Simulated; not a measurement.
**Simulated STM of Pt(221)**

What would an STM show on Pt(221) at several biases?

Program: an electronic-structure code. Level of theory: plane-wave DFT, PBE-D3(BJ), built-in PAW, in the first sound run; inputs show where later runs differ. Results are calculated unless marked as measured.

## Step 1: Starting point

The cell holds 14 atoms: 14 Pt. Cell: a = 2.772 Å, b = 8.316 Å, c = 25.493 Å, α = 90.0°, β = 90.0°, γ = 90.0°. Vacuum lies along c.

## Step 2: Relaxing the slab

The structure is relaxed first, because levels and dipoles at a surface follow the positions of the outer atoms.

File input.yaml:

```yaml
crystal:
  lattice:
    - [2.77185858, 0.0, 0.0]
    - [0.0, 8.31557575, 0.0]
    - [0.0, 0.0, 25.4933333333]
  atoms:
    - { symbol: Pt, position: [0.5, 0.83333333, 0.3334205021] }
    - { symbol: Pt, position: [0.0, 0.11111111, 0.3590481172] }
    - { symbol: Pt, position: [0.5, 0.38888889, 0.3846757322] }
    - { symbol: Pt, position: [0.0, 0.66666667, 0.4103033473] }
    - { symbol: Pt, position: [0.5, 0.94444444, 0.4359309623] }
    - { symbol: Pt, position: [0.0, 0.22222222, 0.4615585774] }
    - { symbol: Pt, position: [0.5, 0.5, 0.4871861925] }
    - { symbol: Pt, position: [0.0, 0.77777778, 0.5128138075] }
    - { symbol: Pt, position: [0.5, 0.05555556, 0.5384414226] }
    - { symbol: Pt, position: [0.0, 0.33333333, 0.5640690377] }
    - { symbol: Pt, position: [0.5, 0.61111111, 0.5896966527] }
    - { symbol: Pt, position: [0.0, 0.88888889, 0.6153242678] }
    - { symbol: Pt, position: [0.5, 0.16666667, 0.6409518828] }
    - { symbol: Pt, position: [0.0, 0.44444444, 0.6665794979] }
kpoints:
  mp_grid: { grid: [10, 4, 1] }
hamiltonian:
  xc: pbe
  dispersion: d3bj
scf:
  occupations: { method: fermi_dirac, width: 0.1 }
  convergence: { dr2_threshold: 1.0e-08 }
efield:
  axis: 3
  dipole_correction: true
  ramp_position: 0.97
  ramp_width: 0.06
relax:
  f_tol: 0.015
  max_steps: 90
  constraints: [{ sites: [0, 1, 2, 3] }]
output:
  write_potential: true
  write_density: true
  volumetric_format: npy
```

The run is started by

```
dft run input.yaml --threads 4 --pin off --max-ram 6144MiB --backend cpu --events-out ev --progress --plain --runs-dir out
```

Numbers of over 12 decimals in the logs are rounded to 6 here.

Output:

```text
Engine: dft, x86_64-unknown-linux-gnu
Pseudopotentials: kind: paw
Pseudopotential: Pt, paw, valence charge 18, recommended cutoff 420 eV (normal), Pt.paw
Functional definition: PBE
  parameter kappa = 0.804
  parameter beta = 0.066725
  exchange = pbe_x(kappa = kappa, mu = beta*pi^2/3)
  correlation = pbe_c(beta = beta)
Crystal: 14 atoms, lattice volume = 587.611 Å³
Basis set: ecut = 420 eV, 11547 PW (Γ), exchange–correlation on 40×120×360 points (8 copies of the dense FFT grid, shifted against one another)
Bands: 152, of which v1, the nominal top of the filled ones, is band 126 counted from 1 (125 counted from 0)
Symmetry: 2 space group operations
k-points: 18 of 40 (time reversal used)
Non-local potential: Pt, projectors of the file, l = 0: 3, l = 1: 2, l = 2: 2, l = 3: 1
PAW form: soft (Blöchl's): semilocal exchange-correlation on the pseudo side does not see the compensation charge
PAW one-centre angular grid: Pt, 590 points (default); XC on 64 Gauss nodes
Initial density: superposition of atomic densities (neutral atoms: chi_scale 0, normalization atom), corrected by the library's trained network
Initial wavefunctions: pseudopotential atomic-orbital guess
Functional: x = pbe(κ = 0.804, μ = 0.219515), c = pbe(β = 0.066725)
SCF iter   1: F=—  HF=-175325.582589 eV  |F-HF|=—  |Δ(HF+E_count)|=         —  Δρ=7.63e-3  dr2=2.64e0  ethr=1.77e-3  p=-0.000 e·Å  D=-8.07e-10 V/Å  ΔV_dip=0.00 eV  dr2_dipole=1.44e-7  V_vac-E_F(+/−)=5.06/5.06 eV  ⟨swp⟩=7.4  Hψ=11475  notcnv=0  defer=123
efield: sawtooth ramp at fractional position 0.9700 (set: `efield.ramp_position`, or a place that a band, a saddle search or an elastic batch's reference lends), width 0.0600; the density the first Hamiltonian is built on has a dipole p = -0.000 e·Å; the dipole correction subtracts the counter field D = -8.07e-10 V/Å, which shifts the + side's vacuum level by +0.00 eV against the − side's; the planar-averaged density in the ramp window peaks in size at 4.2e-6 e/Å³
preconditioner: auto → LDOS  [metal: Δε(μ)=0.025 eV  Ē_g=7.286 eV  σ=0.100 eV  W_gap=0.06  n_scr=106 (ndim 8)  ℏωp=18.1 eV  f_vac=0.582  D(μ)=25.38/eV (n_scr^D=218)  β→1.0]
SCF iter   2: F=—  HF=-175325.535708 eV  |F-HF|=—  |Δ(HF+E_count)|=   4.69e-2  Δρ=4.01e-3  dr2=1.92e-1  ethr=1.05e-3  p=-0.000 e·Å  D=-3.54e-5 V/Å  ΔV_dip=0.00 eV  dr2_dipole=9.41e-8  V_vac-E_F(+/−)=5.42/5.42 eV  ⟨swp⟩=2.2  Hψ=3288  notcnv=0  defer=173
SCF iter   3: F=—  HF=-175325.530020 eV  |F-HF|=—  |Δ(HF+E_count)|=   5.69e-3  Δρ=1.73e-3  dr2=1.28e-1  ethr=7.62e-5  p=0.000 e·Å  D=6.53e-5 V/Å  ΔV_dip=-0.00 eV  dr2_dipole=5.81e-7  V_vac-E_F(+/−)=5.37/5.37 eV  ⟨swp⟩=2.1  Hψ=4131  notcnv=0  defer=173
SCF iter   4: F=—  HF=-175325.520324 eV  |F-HF|=—  |Δ(HF+E_count)|=   9.70e-3  Δρ=6.04e-4  dr2=4.60e-3  ethr=5.08e-5  p=-0.000 e·Å  D=-1.50e-5 V/Å  ΔV_dip=0.00 eV  dr2_dipole=1.59e-9  V_vac-E_F(+/−)=5.45/5.45 eV  ⟨swp⟩=2.0  Hψ=3794  notcnv=0  defer=173
SCF iter   5: F=—  HF=-175325.519836 eV  |F-HF|=—  |Δ(HF+E_count)|=   4.88e-4  Δρ=2.44e-4  dr2=7.76e-4  ethr=1.83e-6  p=0.000 e·Å  D=6.93e-6 V/Å  ΔV_dip=-0.00 eV  dr2_dipole=1.14e-10  V_vac-E_F(+/−)=5.44/5.44 eV  ⟨swp⟩=2.9  Hψ=4652  notcnv=0  defer=173
SCF iter   6: F=—  HF=-175325.519927 eV  |F-HF|=—  |Δ(HF+E_count)|=   9.05e-5  Δρ=8.89e-5  dr2=1.99e-4  ethr=3.08e-7  p=0.000 e·Å  D=5.00e-7 V/Å  ΔV_dip=-0.00 eV  dr2_dipole=7.15e-9  V_vac-E_F(+/−)=5.44/5.44 eV  ⟨swp⟩=2.1  Hψ=3603  notcnv=0  defer=173
SCF iter   7: F=—  HF=-175325.519934 eV  |F-HF|=—  |Δ(HF+E_count)|=   7.21e-6  Δρ=4.29e-5  dr2=3.20e-5  ethr=7.88e-8  p=-0.000 e·Å  D=-2.14e-7 V/Å  ΔV_dip=0.00 eV  dr2_dipole=2.55e-12  V_vac-E_F(+/−)=5.44/5.44 eV  ⟨swp⟩=1.4  Hψ=2953  notcnv=0  defer=173
SCF iter   8: F=—  HF=-175325.519943 eV  |F-HF|=—  |Δ(HF+E_count)|=   9.37e-6  Δρ=1.24e-5  dr2=3.28e-6  ethr=1.27e-8  p=-0.000 e·Å  D=-4.48e-7 V/Å  ΔV_dip=0.00 eV  dr2_dipole=6.24e-10  V_vac-E_F(+/−)=5.44/5.44 eV  ⟨swp⟩=1.9  Hψ=3408  notcnv=0  defer=173
SCF iter   9: F=—  HF=-175325.519308 eV  |F-HF|=—  |Δ(HF+E_count)|=   6.36e-4  Δρ=4.07e-6  dr2=2.19e-7  ethr=1.30e-9  p=-0.000 e·Å  D=-1.88e-7 V/Å  ΔV_dip=0.00 eV  dr2_dipole=1.95e-11  V_vac-E_F(+/−)=5.44/5.44 eV  ⟨swp⟩=2.1  Hψ=3845  notcnv=0  defer=172
SCF iter  10: F=—  HF=-175325.519308 eV  |F-HF|=—  |Δ(HF+E_count)|=   2.41e-7  Δρ=1.44e-6  dr2=2.56e-8  ethr=8.70e-11  p=-0.000 e·Å  D=-5.76e-8 V/Å  ΔV_dip=0.00 eV  dr2_dipole=2.52e-12  V_vac-E_F(+/−)=5.44/5.44 eV  ⟨swp⟩=2.4  Hψ=4509  notcnv=0  defer=172
SCF iter  11: F=-175325.519308 eV  HF=-175325.519308 eV  |F-HF|=5.73e-9  |Δ(HF+E_count)|=   2.33e-8  Δρ=6.37e-7  dr2=7.72e-9  ethr=3.97e-12  p=-0.000 e·Å  D=-4.90e-8 V/Å  ΔV_dip=0.00 eV  dr2_dipole=3.90e-15  V_vac-E_F(+/−)=5.44/5.44 eV  ⟨swp⟩=9.7  Hψ=18803  notcnv=0
SCF 1 converged in 11 iterations: F = -175325.519308 eV  dr2 = 7.72e-9
  greatest PAW one-centre occupation: 1.000 electrons in one spin orbital (limit 2), on the Pt atom at site 7 (counted from 0), in its partial waves of l = 0
relax step   1: F+E_penalty+E_count = -175325.51930784 eV  Δ(F+E_penalty+E_count) = +0.000e0 eV  max|allowed force component| = 8.559e-1 eV/Å  Δτ_max = 0.0000 Å  (11 SCF iters, accepted)
Initial density: handed on by an earlier stage of this run
Initial wavefunctions: those handed on with the density
iter 1 solved again at ethr=7.61e-4 eV; its pass at ethr=3.10e-3 eV (dr2=1.92e0 eV) is discarded
SCF iter   1: F=—  HF=-175325.842877 eV  |F-HF|=—  |Δ(HF+E_count)|=         —  Δρ=1.15e-2  dr2=1.72e0  ethr=7.61e-4  p=0.000 e·Å  D=1.88e-7 V/Å  ΔV_dip=-0.00 eV  dr2_dipole=4.40e-1  V_vac-E_F(+/−)=5.43/5.43 eV  ⟨swp⟩=1.1  Hψ=9420  notcnv=0  defer=179
efield: sawtooth ramp at fractional position 0.9700 (set: `efield.ramp_position`, or a place that a band, a saddle search or an elastic batch's reference lends), width 0.0600; the density the first Hamiltonian is built on has a dipole p = 0.000 e·Å; the dipole correction subtracts the counter field D = 1.88e-7 V/Å, which shifts the + side's vacuum level by -0.00 eV against the − side's; the planar-averaged density in the ramp window peaks in size at 2.6e-6 e/Å³
preconditioner: auto → LDOS  [metal: Δε(μ)=0.002 eV  Ē_g=7.361 eV  σ=0.100 eV  W_gap=0.01  n_scr=106 (ndim 8)  ℏωp=18.1 eV  f_vac=0.583  D(μ)=23.64/eV (n_scr^D=188)  β→1.0]
SCF iter   2: F=—  HF=-175325.783943 eV  |F-HF|=—  |Δ(HF+E_count)|=   5.89e-2  Δρ=4.06e-3  dr2=1.37e-1  ethr=6.83e-4  p=0.001 e·Å  D=4.14e-4 V/Å  ΔV_dip=-0.01 eV  dr2_dipole=1.02e-6  V_vac-E_F(+/−)=5.43/5.44 eV  ⟨swp⟩=2.1  Hψ=4021  notcnv=0  defer=179
[...]
efield: sawtooth ramp at fractional position 0.9700 (set: `efield.ramp_position`, or a place that a band, a saddle search or an elastic batch's reference lends), width 0.0600; the density the first Hamiltonian is built on has a dipole p = 0.004 e·Å; the dipole correction subtracts the counter field D = 1.13e-3 V/Å, which shifts the + side's vacuum level by -0.03 eV against the − side's; the planar-averaged density in the ramp window peaks in size at 1.7e-6 e/Å³
preconditioner: auto → LDOS  [metal: Δε(μ)=0.004 eV  Ē_g=7.326 eV  σ=0.100 eV  W_gap=0.01  n_scr=106 (ndim 8)  ℏωp=18.1 eV  f_vac=0.582  D(μ)=23.84/eV (n_scr^D=196)  β→1.0]
SCF iter   2: F=—  HF=-175325.769218 eV  |F-HF|=—  |Δ(HF+E_count)|=   3.14e-3  Δρ=7.54e-4  dr2=4.10e-3  ethr=7.38e-6  p=0.003 e·Å  D=9.51e-4 V/Å  ΔV_dip=-0.02 eV  dr2_dipole=7.72e-7  V_vac-E_F(+/−)=5.41/5.44 eV  ⟨swp⟩=2.6  Hψ=5517  notcnv=0  defer=185
SCF iter   3: F=—  HF=-175325.768086 eV  |F-HF|=—  |Δ(HF+E_count)|=   1.13e-3  Δρ=2.75e-4  dr2=8.23e-4  ethr=1.63e-6  p=0.004 e·Å  D=1.23e-3 V/Å  ΔV_dip=-0.03 eV  dr2_dipole=1.89e-6  V_vac-E_F(+/−)=5.40/5.44 eV  ⟨swp⟩=2.9  Hψ=5303  notcnv=0  defer=185
SCF iter   4: F=—  HF=-175325.767934 eV  |F-HF|=—  |Δ(HF+E_count)|=   1.53e-4  Δρ=7.90e-5  dr2=5.89e-5  ethr=3.27e-7  p=0.003 e·Å  D=1.03e-3 V/Å  ΔV_dip=-0.03 eV  dr2_dipole=1.00e-8  V_vac-E_F(+/−)=5.41/5.44 eV  ⟨swp⟩=2.7  Hψ=4341  notcnv=0  defer=185
SCF iter   5: F=—  HF=-175325.767925 eV  |F-HF|=—  |Δ(HF+E_count)|=   8.48e-6  Δρ=2.92e-5  dr2=1.85e-5  ethr=2.34e-8  p=0.003 e·Å  D=1.03e-3 V/Å  ΔV_dip=-0.03 eV  dr2_dipole=4.53e-8  V_vac-E_F(+/−)=5.41/5.44 eV  ⟨swp⟩=2.4  Hψ=4412  notcnv=0  defer=185
SCF iter   6: F=—  HF=-175325.767272 eV  |F-HF|=—  |Δ(HF+E_count)|=   6.53e-4  Δρ=1.45e-5  dr2=3.29e-6  ethr=7.33e-9  p=0.003 e·Å  D=1.01e-3 V/Å  ΔV_dip=-0.03 eV  dr2_dipole=1.17e-9  V_vac-E_F(+/−)=5.41/5.44 eV  ⟨swp⟩=2.1  Hψ=3825  notcnv=0  defer=185
SCF iter   7: F=—  HF=-175325.767273 eV  |F-HF|=—  |Δ(HF+E_count)|=   6.38e-7  Δρ=6.82e-6  dr2=4.56e-7  ethr=1.30e-9  p=0.003 e·Å  D=1.00e-3 V/Å  ΔV_dip=-0.03 eV  dr2_dipole=4.69e-10  V_vac-E_F(+/−)=5.41/5.44 eV  ⟨swp⟩=2.0  Hψ=3723  notcnv=0  defer=185
SCF iter   8: F=—  HF=-175325.767273 eV  |F-HF|=—  |Δ(HF+E_count)|=   2.94e-7  Δρ=2.15e-6  dr2=7.31e-8  ethr=1.81e-10  p=0.003 e·Å  D=9.99e-4 V/Å  ΔV_dip=-0.03 eV  dr2_dipole=2.61e-10  V_vac-E_F(+/−)=5.41/5.44 eV  ⟨swp⟩=2.1  Hψ=3837  notcnv=0  defer=185
SCF iter   9: F=—  HF=-175325.767273 eV  |F-HF|=—  |Δ(HF+E_count)|=   3.31e-8  Δρ=9.72e-7  dr2=1.46e-8  ethr=2.90e-11  p=0.003 e·Å  D=9.99e-4 V/Å  ΔV_dip=-0.03 eV  dr2_dipole=7.90e-10  V_vac-E_F(+/−)=5.41/5.44 eV  ⟨swp⟩=2.1  Hψ=3670  notcnv=0  defer=185
SCF iter  10: F=-175325.767273 eV  HF=-175325.767273 eV  |F-HF|=9.23e-9  |Δ(HF+E_count)|=   1.90e-8  Δρ=5.23e-7  dr2=3.35e-9  ethr=3.97e-12  p=0.003 e·Å  D=9.99e-4 V/Å  ΔV_dip=-0.03 eV  dr2_dipole=1.64e-10  V_vac-E_F(+/−)=5.41/5.44 eV  ⟨swp⟩=8.9  Hψ=16360  notcnv=0
SCF 4 converged in 10 iterations: F = -175325.767273 eV  dr2 = 3.35e-9
relax step   4: F+E_penalty+E_count = -175325.76727290 eV  Δ(F+E_penalty+E_count) = -1.551e-3 eV  max|allowed force component| = 1.405e-2 eV/Å  Δτ_max = 0.0416 Å  (10 SCF iters, accepted)
NSCF: frozen V_eff on 18 k-points
the band table was solved once a step of the walk had ended and its energy, with any forces and stress, was formed, with the checks that follow a solve (13668 applications of the Hamiltonian). They found nothing against the state; the energy, forces and stress were not computed again (output.eigenvalues in the input reference)
WARN: The output density's exchange-correlation potential varies sharply where the density is thin. Do not read a vacuum level from v_tot or v_xc, or from such a field of the output density. On a cell that repeats whose density bears no net charge and no dipole along the vacuum's axis use v_es (v_loc + v_h of the components); under efield.dipole_correction with no amplitude use v_es + v_field, which holds any externa [...]
SCF converged after 10 iterations
Free energy (F): -175325.767273 eV
Harris-Foulkes:  -175325.767273 eV  (|F-HF|=9.23e-9)
Internal energy: -175324.998043 eV  (E = F + TS)
E sigma→0 (E₀):  -175325.382658 eV
Entropy (-TS):   -0.769230 eV (-54.945 meV/atom)
Fermi energy:    4.882714 eV
Dipole field:    D = 0.000989 V/Å  (p = 0.003213 e·Å, saw-weighted, corrected)
Work function:   Φ+ = 5.4107 eV   Φ− = 5.4360 eV
Levels:          The Fermi level and band energies are counted from a zero that moves with the ramp; work functions are not
--- Per-component energies (eV) ---
  E_band       = -6375.518931
  E_kinetic    = 8917.622968
  E_local      = -451658.777231  (includes V_loc(G=0)·N_el)
  E_nonlocal   = 2801.724381
  E_hartree    = 220916.671347
  E_xc         = -3656.764113
  E_vxc        = -4228.146406  (∫ρ·V_xc dr)
  E_paw        = -132357.209411  (= ΣΔE_a)
  E_vpaw       = -4041.270931  (= ΣTr[D̂ρ^β])
  E_aug_tail   = 0.002781  (compensation charges beyond the density's cutoff)
  E_efield     = 0.000002  (sawtooth field / dipole correction)
  E_vefield    = -0.010778  (∫n·V_field dr)
  E_ewald      = 179719.700382
  E_disp       = -7.969149  (pairwise vdW)
  E_smearing   = -0.769230  (= −TS)
  E_closure    = -0.000000  (closes the sum)
  Σ components = -175325.767273   (vs F -175325.767273, Δ=0.00e0)
--- Forces (eV/Å), atoms counted from 1 ---
  atom   1  Pt     0.00000000     0.42838727     0.86553662
  atom   2  Pt     0.00000000     0.25652327     0.09901672
  atom   3  Pt    -0.00000000    -0.29026053    -0.26737220
  atom   4  Pt    -0.00000000    -0.39404442    -0.69684459
  atom   5  Pt     0.00000000     0.00396545     0.00105206
  atom   6  Pt    -0.00000000     0.00323035    -0.00788824
  atom   7  Pt     0.00000000     0.00748975    -0.01017559
  atom   8  Pt     0.00000000     0.00385013    -0.01071481
  atom   9  Pt     0.00000000     0.00000114     0.00210451
  atom  10  Pt    -0.00000000    -0.00294689     0.00201702
  atom  11  Pt    -0.00000000     0.00162372     0.00380763
  atom  12  Pt     0.00000000    -0.01005155     0.00524774
  atom  13  Pt    -0.00000000    -0.00676018     0.00016831
  atom  14  Pt     0.00000000    -0.00101177     0.01404779
  max |Σ_I F_I| component: 4.25e-6 eV/Å
--- Band table (eV; the first three rows and the last of 18) ---
  k-point 0: bands = [... 122 lower, 4.2923, 4.4801, 4.5023, 4.5122, 4.6501, 4.7106, 4.8908, 4.8967, ... 22 higher]
  k-point 1: bands = [... 122 lower, 4.3970, 4.4522, 4.5652, 4.6265, 4.6595, 4.7827, 4.8000, 4.9153, ... 22 higher]
  k-point 2: bands = [... 122 lower, 4.4532, 4.5951, 4.5957, 4.6875, 4.8793, 4.9480, 4.9523, 5.0269, ... 22 higher]
  k-point 17: bands = [... 122 lower, 5.1588, 5.2180, 5.3203, 5.3504, 6.7034, 6.7201, 6.8467, 6.8503, ... 22 higher]
--- Relaxed structure (4 steps of the walk, 4 accepted, 0 SCFs on fresh bases) ---
  F+E_penalty+E_count = -175325.76727290 eV   max|allowed force component| = 1.405e-2 eV/Å
  atoms:
    - { symbol: Pt, position: [0.500000, 0.83333333, 0.333421] }
    - { symbol: Pt, position: [0.0, 0.11111111, 0.3590481172] }
    - { symbol: Pt, position: [0.500000, 0.38888889, 0.384676] }
    - { symbol: Pt, position: [0.0, 0.66666667, 0.410303] }
    - { symbol: Pt, position: [0.500000, 0.944196, 0.438346] }
    - { symbol: Pt, position: [1.9788257389941816e-18, 0.228163, 0.463484] }
    - { symbol: Pt, position: [0.500000, 0.512095, 0.488468] }
    - { symbol: Pt, position: [1.7539353922747837e-18, 0.783044, 0.516975] }
    - { symbol: Pt, position: [0.500000, 0.060758, 0.539732] }
    - { symbol: Pt, position: [4.265495195771649e-18, 0.346140, 0.563077] }
    - { symbol: Pt, position: [0.500000, 0.632953, 0.597507] }
    - { symbol: Pt, position: [4.621208303055e-18, 0.902764, 0.621994] }
    - { symbol: Pt, position: [0.500000, 0.168769, 0.643164] }
    - { symbol: Pt, position: [-1.5166645348388197e-18, 0.439891, 0.663555] }
```

Elapsed: 2.1 min, on 4 threads of Intel Xeon Platinum 8488C (Sapphire Rapids), shared host; peak memory 2.4 GiB; 8.1 min of CPU time.

The steps of the relaxation:

```tsv
step	energy less that of the first step (eV)	largest force component (eV/Å)
1	0.0000	0.8559
2	-0.2273	0.2980
3	-0.2464	0.0702
4	-0.2480	0.0140
```

Forces are held to the 2 operations that the run works with; a distortion that breaks them can't arise in this run.

The atoms that moved most (Å):

```tsv
atom	dx	dy	dz	length
Pt11	0.000	0.182	0.199	0.269
Pt12	0.000	0.115	0.170	0.205
Pt8	0.000	0.044	0.106	0.115
Pt10	0.000	0.106	-0.025	0.109
Pt7	0.000	0.101	0.033	0.106
Pt14	0.000	-0.038	-0.077	0.086
Pt6	0.000	0.049	0.049	0.070
Pt5	0.000	-0.002	0.062	0.062
```

Final coordinates:

```cif
data_structure
_symmetry_space_group_name_H-M 'P 1'
_symmetry_Int_Tables_number 1
_cell_length_a 2.7719
_cell_length_b 8.3156
_cell_length_c 25.4933
_cell_angle_alpha 90.000
_cell_angle_beta 90.000
_cell_angle_gamma 90.000
_cell_volume 587.61
loop_
_atom_site_label
_atom_site_type_symbol
_atom_site_fract_x
_atom_site_fract_y
_atom_site_fract_z
_atom_site_occupancy
Pt1 Pt 0.50000 0.83333 0.33342 1
Pt2 Pt 0.00000 0.11111 0.35905 1
Pt3 Pt 0.50000 0.38889 0.38468 1
Pt4 Pt 0.00000 0.66667 0.41030 1
Pt5 Pt 0.50000 0.94420 0.43835 1
Pt6 Pt 0.00000 0.22816 0.46348 1
Pt7 Pt 0.50000 0.51210 0.48847 1
Pt8 Pt 0.00000 0.78304 0.51697 1
Pt9 Pt 0.50000 0.06076 0.53973 1
Pt10 Pt 0.00000 0.34614 0.56308 1
Pt11 Pt 0.50000 0.63295 0.59751 1
Pt12 Pt 0.00000 0.90276 0.62199 1
Pt13 Pt 0.50000 0.16877 0.64316 1
Pt14 Pt 0.00000 0.43989 0.66356 1
```

Numbers from this step:

* energy at zero smearing: -175325.3827 eV
* work function, upper face: 5.411 eV
* work function, lower face: 5.436 eV
* dipole along the normal: 0.003213 e·Å
* step between the vacuum levels: -0.02522 eV

The relaxation took 4 steps and lowered the energy by 0.25 eV; the largest force on the free atoms ends at 0.014 eV/Å.

The work function of the upper face is 5.41 eV.

[end of part 1 of 3]

[Logs are printed without paths, hosts, clocks, repeated set-up lines and the standing remarks that a program may print on its own settings, such as how far it seeks lower states.]

[Hosts, paths, dates, database ids (printed as entryN), source tags and the programs' standing remarks are cut or masked in the printed files.]
